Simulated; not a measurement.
Some values are withheld and marked by numbers in brackets.

```xyz
9
Lattice="2.553 0.000 0.000 0.000 2.553 0.000 0.000 0.000 32.440" Properties=species:S:1:pos:R:3 subject="How Cu(100) screens a field" method="plane-wave DFT, LDA, built-in PAW (and 1 further level or step)" program="unnamed code" settings_of_one_run="cutoff 420 eV, 20×20×1 k-mesh, Fermi-Dirac occupations, smearing width 0.1 eV, metal Cu, face 100, 9 layers" cost="9 runs, 12 min in all on 4 threads of Arm Neoverse V1, shared host (the runs of this entry)" notes="The program’s warnings: xc potential rough in thin density. The atoms are held at bulk positions with the tabulated experimental lattice constant." work_function="4.93 eV" image_plane_upper_face="[1]" induced_electrons_on_the_upper_face_over_eps_0e="-0.999" equivalent_conductor_thickness_p_eps_0ae="17.5 Å" inner_field_over_outer_field="-7.4e-5"
Cu    0.000    0.000    9.000
Cu    1.276    1.276   10.805
Cu    0.000    0.000   12.610
Cu    1.276    1.276   14.415
Cu    0.000    0.000   16.220
Cu    1.276    1.276   18.025
Cu    0.000    0.000   19.830
Cu    1.276    1.276   21.635
Cu    0.000    0.000   23.440
```

**Question.** What are the withheld values?

[1] image plane, upper face (Cu(100)): 1.52 Å. The induced charge has its centre 1.52 Å outside the outermost atoms; this is the plane from which a capacitor's gap or an image potential counts.

[Logs are printed without paths, hosts, clocks, repeated set-up lines and the standing remarks that a program may print on its own settings, such as how far it seeks lower states.]

[Hosts, paths, dates, database ids (printed as entryN), source tags and the programs' standing remarks are cut or masked in the printed files.]

[Maps of the electrostatic potential energy from the program leave out the sawtooth potential of an applied field or a dipole correction, so their vacuum need not be flat; planar profiles and work functions include it.]
